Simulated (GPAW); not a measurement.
# A GW chain in GPAW: TlCl (honeycomb monolayer)

Aim: the G0W0 gap of TlCl (honeycomb monolayer) on LDA, step by step.

Method: LDA and many-body steps on it, plane waves, in GPAW 26.7.0.

Most raw output is cut from this account.

## (1) Set-up

The cell holds 2 atoms: 1 Tl and 1 Cl. Its edges and angles: a = 3.799 Å, b = 3.799 Å, c = 11.400 Å, α = 90.0°, β = 90.0°, γ = 120.0°. Vacuum lies along c.

Structure file:

```cif
data_structure
_symmetry_space_group_name_H-M 'P 1'
_symmetry_Int_Tables_number 1
_cell_length_a 3.7995
_cell_length_b 3.7995
_cell_length_c 11.4000
_cell_angle_alpha 90.000
_cell_angle_beta 90.000
_cell_angle_gamma 120.000
_cell_volume 142.52
loop_
_atom_site_label
_atom_site_type_symbol
_atom_site_fract_x
_atom_site_fract_y
_atom_site_fract_z
_atom_site_occupancy
Tl1 Tl 0.33333 0.66667 0.48246 1
Cl2 Cl 0.66667 0.33333 0.51754 1
```

The start is a generated structure, not a measured one. Spin-orbit coupling is left out unless a step names it.

## (2) Relaxation

This step: GPAW 26.7.0; DFT, LDA, plane waves, PAW.

A relaxation at this level of theory: leftover forces would pass straight into the levels.

File run.py:

```python
import json
import numpy as np
from gpaw.mpi import world
from ase import Atoms
from ase.constraints import FixSymmetry
from ase.filters import FrechetCellFilter
from ase.optimize import BFGS
from gpaw import GPAW, PW, FermiDirac

atoms = Atoms(['Tl', 'Cl'],
    cell=[[3.7994513505, 0.0000000000, 0.0000000000],
      [-1.8997256753, 3.2904213900, 0.0000000000],
      [0.0000000000, 0.0000000000, 11.4000000000]],
    scaled_positions=[[0.3333333333, 0.6666666667, 0.4824561404],
      [0.6666666667, 0.3333333333, 0.5175438596]],
    pbc=(True, True, False))
atoms.set_constraint(FixSymmetry(atoms))
atoms.calc = GPAW(mode=PW(550),
    xc='LDA',
    kpts={'size': (9, 9, 1), 'gamma': True},
    occupations=FermiDirac(0.02),
    convergence={'density': 1e-5},
    txt='relax.txt')
steps = []
opt = BFGS(FrechetCellFilter(atoms, mask=[1, 1, 0, 0, 0, 1]), logfile='bfgs.log')
opt.attach(lambda: steps.append([atoms.get_potential_energy(), atoms.cell[:], atoms.positions.copy(), atoms.get_forces()]))
converged = opt.run(fmax=0.03, steps=50)
res = {'converged': bool(converged), 'steps': steps, 'cell': atoms.cell[:], 'frac': atoms.get_scaled_positions()}

if world.rank == 0:
    with open('result.json', 'w') as f:
        json.dump(res, f, default=lambda x: x.tolist())
```

The run is started by

```bash
> mpirun -n 4 gpaw python run.py
```

Wall time 68 s (4 MPI ranks of Intel Xeon Platinum 8488C (Sapphire Rapids), shared host); peak memory 1.1 GiB.

Relaxation path:

| step | energy less that of the first step (eV) | largest force (eV/Å) |
| --- | --- | --- |
| 1 | 0.0000 | 4.7754 |
| 2 | -3.0020 | 2.6225 |
| 3 | -4.2981 | 1.0694 |
| 4 | -4.5616 | 0.4418 |
| 5 | -4.6067 | 0.1774 |
| 6 | -4.6104 | 0.1062 |
| 7 | -4.6110 | 0.0904 |
| 8 | -4.6125 | 0.0624 |
| 9 | -4.6159 | 0.0091 |
| 10 | -4.6216 | 0.0744 |
| 11 | -4.6299 | 0.1938 |
| 12 | -4.6471 | 0.2880 |
| 13 | -4.6925 | 0.4080 |
| 14 | -4.7127 | 0.2580 |
| 15 | -4.7167 | 0.0837 |
| 16 | -4.7195 | 0.0072 |

The atoms that moved most (Å):

| atom | dx | dy | dz | length |
| --- | --- | --- | --- | --- |
| Tl1 | 0.000 | 0.000 | -0.618 | 0.618 |
| Cl2 | 0.000 | 0.000 | 0.618 | 0.618 |

The relaxed structure:

```cif
data_structure
_symmetry_space_group_name_H-M 'P 1'
_symmetry_Int_Tables_number 1
_cell_length_a 3.9009
_cell_length_b 3.9009
_cell_length_c 11.4000
_cell_angle_alpha 90.000
_cell_angle_beta 90.000
_cell_angle_gamma 120.000
_cell_volume 150.24
loop_
_atom_site_label
_atom_site_type_symbol
_atom_site_fract_x
_atom_site_fract_y
_atom_site_fract_z
_atom_site_occupancy
Tl1 Tl 0.33333 0.66667 0.42833 1
Cl2 Cl 0.66667 0.33333 0.57180 1
```

## (3) Ground state

The ground-state density comes first.

File run.py:

```python
import json
import numpy as np
from gpaw.mpi import world
from ase import Atoms
from gpaw import GPAW, PW, FermiDirac

atoms = Atoms(['Tl', 'Cl'],
    cell=[[3.9009282599, 0.0000000000, 0.0000000000],
      [-1.9504641299, 3.3783029714, 0.0000000000],
      [0.0000000000, 0.0000000000, 11.4000000000]],
    scaled_positions=[[0.3333333333, 0.6666666667, 0.4283273920],
      [0.6666666667, 0.3333333333, 0.5718020595]],
    pbc=(True, True, False))
calc = GPAW(mode=PW(450),
    xc='LDA',
    kpts={'size': (9, 9, 1), 'gamma': True},
    occupations=FermiDirac(0.001),
    nbands=-7,
    convergence={'density': 1e-6, 'bands': -3},
    maxiter=100,
    txt='gs.txt')
atoms.calc = calc
res = {'energy': atoms.get_potential_energy()}
kpts = calc.get_ibz_k_points()
res['kpts'] = kpts
res['eigenvalues'] = [calc.get_eigenvalues(kpt=k) for k in range(len(kpts))]
res['n_electrons'] = calc.get_number_of_electrons()
calc.write('gs.gpw')

if world.rank == 0:
    with open('result.json', 'w') as f:
        json.dump(res, f, default=lambda x: x.tolist())
```

The run is started by

```bash
> mpirun -n 4 gpaw python run.py
```

The job ended after 5.1 s (4 MPI ranks; peak memory 0.7 GiB).

Numbers from this step:

| Item | Value |
| --- | --- |
| total energy | -6.684 eV |
| gap | 3.285 eV |
| k of the valence top | 0.3333, 0.3333, 0 |
| k of the conduction bottom | 0.4444, 0, 0 |
| least direct gap | 3.490 eV |

The gap is indirect, with the least direct gap 0.21 eV higher.

## (4) Bands along the symmetry lines

Levels along a band path, at the cheap level, show where the edges lie and whether the meshes to come will hold them.

File run.py:

```python
import json
import numpy as np
from gpaw.mpi import world
from gpaw import GPAW

path = [[0.000000, 0.000000, 0.000000],
    [0.062500, 0.000000, 0.000000],
    [0.125000, 0.000000, 0.000000],
    [0.187500, 0.000000, 0.000000],
    [0.250000, 0.000000, 0.000000],
    [0.312500, 0.000000, 0.000000],
    [0.375000, 0.000000, 0.000000],
    [0.437500, 0.000000, 0.000000],
    [0.500000, 0.000000, 0.000000],
    [0.479167, 0.041667, 0.000000],
    [0.458333, 0.083333, 0.000000],
    [0.437500, 0.125000, 0.000000],
    [0.416667, 0.166667, 0.000000],
    [0.395833, 0.208333, 0.000000],
    [0.375000, 0.250000, 0.000000],
    [0.354167, 0.291667, 0.000000],
    [0.333333, 0.333333, 0.000000],
    [0.291667, 0.291667, 0.000000],
    [0.250000, 0.250000, 0.000000],
    [0.208333, 0.208333, 0.000000],
    [0.166667, 0.166667, 0.000000],
    [0.125000, 0.125000, 0.000000],
    [0.083333, 0.083333, 0.000000],
    [0.041667, 0.041667, 0.000000],
    [0.000000, 0.000000, 0.000000]]
calc = GPAW('gs.gpw').fixed_density(kpts=path,
    symmetry='off',
    nbands=20,
    convergence={'bands': 16},
    txt='bands.txt')
res = {}
kpts = calc.get_ibz_k_points()
res['kpts'] = kpts
res['eigenvalues'] = [calc.get_eigenvalues(kpt=k) for k in range(len(kpts))]
res['n_electrons'] = calc.get_number_of_electrons()

if world.rank == 0:
    with open('result.json', 'w') as f:
        json.dump(res, f, default=lambda x: x.tolist())
```

The run is started by

```bash
> mpirun -n 4 gpaw python run.py
```

It took 6.9 s on 4 MPI ranks; peak memory 0.78 GiB.

This step gave:

* gap: 3.220 eV
* k of the valence top: 0.3333, 0.3333, 0
* k of the conduction bottom: 0.5, 0, 0
* least direct gap: 3.458 eV

The gap is 3.220 eV, −0.064 eV from the run before at this level.

Electronic bands along the path, in eV, zero at the top of the highest filled band:

| point | band 7 | band 8 | band 9 | band 10 | band 11 | band 12 | band 13 | band 14 |
| --- | --- | --- | --- | --- | --- | --- | --- | --- |
| Γ | -4.75 | -0.70 | -0.70 | -0.38 | 3.65 | 6.43 | 7.77 | 7.94 |
| halfway | -4.50 | -1.63 | -0.93 | -0.09 | 4.32 | 5.43 | 7.31 | 7.47 |
| M | -4.34 | -1.91 | -1.16 | -0.24 | 3.22 | 5.74 | 6.96 | 8.24 |
| halfway | -4.26 | -1.90 | -1.49 | -0.09 | 3.46 | 5.59 | 6.24 | 8.64 |
| K | -4.18 | -2.08 | -1.56 | 0.00 | 3.70 | 4.78 | 6.49 | 9.39 |
| halfway | -4.44 | -1.66 | -1.17 | -0.04 | 4.35 | 5.59 | 6.48 | 7.65 |
| Γ | -4.75 | -0.70 | -0.70 | -0.38 | 3.65 | 6.43 | 7.77 | 7.94 |

## (5) Empty states on the mesh, 6×6×1 mesh, 254 bands

The sums over transitions need many empty states on a uniform mesh; this step solves for them.

File run.py:

```python
import json
import numpy as np
from gpaw.mpi import world
from gpaw import GPAW

calc = GPAW('gs.gpw').fixed_density(kpts={'size': (6, 6, 1), 'gamma': True},
    parallel={'domain': 1, 'band': 1},
    txt='nscf.txt')
calc.diagonalize_full_hamiltonian(nbands=254)
calc.write('full.gpw', mode='all')
res = {}
kpts = calc.get_ibz_k_points()
res['kpts'] = kpts
res['eigenvalues'] = [calc.get_eigenvalues(kpt=k) for k in range(len(kpts))]
res['n_electrons'] = calc.get_number_of_electrons()

if world.rank == 0:
    with open('result.json', 'w') as f:
        json.dump(res, f, default=lambda x: x.tolist())
```

The run is started by

```bash
> mpirun -n 4 gpaw python run.py
```

The job ended after 49 s (4 MPI ranks; peak memory 4 GiB).

Numbers from this step:

```yaml
gap: 3.220 eV
k_of_the_valence_top: 0.3333, 0.3333, 0
k_of_the_conduction_bottom: 0.5, 0.5, 0
least_direct_gap: 3.458 eV
k_points_computed: 7
lowest_point_of_the_top_converged_band_above_the_valence_top: 79.7509 eV
```

On this mesh the gap is 3.220 eV.

## (6) Screening and self-energy, 6×6×1 mesh, 113 bands, screening to 48 eV

Now the one-shot GW correction: screening in the RPA, then the self-energy of the levels asked for.

This step: G0W0 on LDA, plane waves, PAW.

File run.py:

```python
import json
import numpy as np
from gpaw.mpi import world
from gpaw.response.g0w0 import G0W0

gw = G0W0('full.gpw',
    filename='gw',
    kpts=[0, 4, 6],
    bands=(8, 12),
    ecut=48,
    nbands=113,
    truncation='2D',
    integrate_gamma='sphere',
    q0_correction=True,
    frequencies={'type': 'nonlinear', 'domega0': 0.15, 'omega2': 15.0},
    eta=0.1,
    nblocksmax=True)
gw.calculate()
res = {mode: {k: v for k, v in r.items() if k != 'sigma_eskwn'}
       for mode, r in gw.all_results.items()}

if world.rank == 0:
    with open('result.json', 'w') as f:
        json.dump(res, f, default=lambda x: x.tolist())
```

The run is started by

```bash
> mpirun -n 4 gpaw python run.py
```

Wall time 27 s (4 MPI ranks); peak memory 1.5 GiB; 1.8 min of CPU time.

Numbers from this step:

| Item | Value |
| --- | --- |
| G0W0 gap on the points computed | 5.407 eV |
| least direct G0W0 gap on the computed points | 5.681 eV |
| Z at the valence top | 0.7828 |
| Z at the conduction bottom | 0.8087 |
| starting gap on the mesh | 3.220 eV |
| k of the valence top | 0.3333, 0.3333, 0 |
| k of the conduction bottom | 0.5, 0.5, 0 |

The gap on the mesh goes from 3.22 eV to 5.41 eV, a correction of +2.19 eV. The start differs from the 3.28 eV found before because the two sample other k points.

Limits: finite bands, cutoff and mesh; no spin-orbit coupling. v1 is the top filled band, c1 the lowest empty one. Levels before and after the correction, in eV, zero at the valence-band top of each column:

|  | conduction bottom | valence top |
| --- | --- | --- |
| Kohn-Sham | 3.22 | 0.00 |
| G0W0 | 5.41 | 0.00 |

|  | level | energy (eV) |
| --- | --- | --- |
| Kohn-Sham | (0.333 0.333 0) v2 | -1.563 |
| Kohn-Sham | (0.333 0.333 0) v1 | 0.000 |
| Kohn-Sham | (0.333 0.333 0) c1 | 3.703 |
| Kohn-Sham | (0.333 0.333 0) c2 | 4.778 |
| Kohn-Sham | (0.5 0.5 0) v2 | -1.163 |
| Kohn-Sham | (0.5 0.5 0) v1 | -0.238 |
| Kohn-Sham | (0.5 0.5 0) c1 | 3.220 |
| Kohn-Sham | (0.5 0.5 0) c2 | 5.737 |
| G0W0 | (0.333 0.333 0) v2 | -1.734 |
| G0W0 | (0.333 0.333 0) v1 | 0.000 |
| G0W0 | (0.333 0.333 0) c1 | 5.950 |
| G0W0 | (0.333 0.333 0) c2 | 7.078 |
| G0W0 | (0.5 0.5 0) v2 | -1.309 |
| G0W0 | (0.5 0.5 0) v1 | -0.274 |
| G0W0 | (0.5 0.5 0) c1 | 5.407 |
| G0W0 | (0.5 0.5 0) c2 | 8.115 |

## (7) Where the time went

Times are wall times on 4 MPI ranks of Intel Xeon Platinum 8488C (Sapphire Rapids), shared host, good to a factor of about two.

| step | time | share | memory (GiB) |
| --- | --- | --- | --- |
| relaxation | 68 s | 44 % | 1.1 |
| ground state | 5.1 s | 3 % | 0.7 |
| bands along the symmetry lines | 6.9 s | 4 % | 0.78 |
| empty states on the mesh | 49 s | 31 % | 4.0 |
| screening and self-energy | 27 s | 17 % | 1.5 |

## (8) What came out

* LDA gap: 3.22 eV, indirect
* G0W0 gap on the mesh: 5.41 eV
* GW settings: 6×6×1 mesh, 113 bands, screening to 48 eV, full frequency, Hilbert transform
* known limits: not at the basis limit; no spin-orbit coupling

What this shows: G0W0 moves the gap on the mesh from 3.22 eV to 5.41 eV (+2.19 eV), with Z of 0.78 and 0.81 at the edges. Only 3 of the mesh's irreducible points were corrected, so a valley elsewhere could overtake. Bands and cutoff are finite, so the gap is not at the basis limit. The miss can reach some tenths of an eV and take either sign; the mesh is an error of its own. These stock PAW sets were not made for GW. In the G0W0 run levels were corrected at 3 k points alone, so a gap called «on the mesh» is the least over those, and an edge elsewhere would be missed. Where an edge is built on 6p states of lead, bismuth or thallium, scalar-relativistic gaps usually stand too wide, by a few tenths to over one eV. The many-body steps are scalar-relativistic: spin-orbit coupling is not in them.

[Paths, hosts, dates, memory and timing lines, banners, echoed tables and standing remarks are left out of the program output.]

[Logs are printed without paths, hosts, clocks, repeated set-up lines and the standing remarks that a program may print on its own settings, such as how far it seeks lower states.]

[Runs of the session that timed out or met a known fault of the program may be left out.]

[Hosts, paths, dates, database ids (printed as entryN), source tags and the programs' standing remarks are cut or masked in the printed files.]
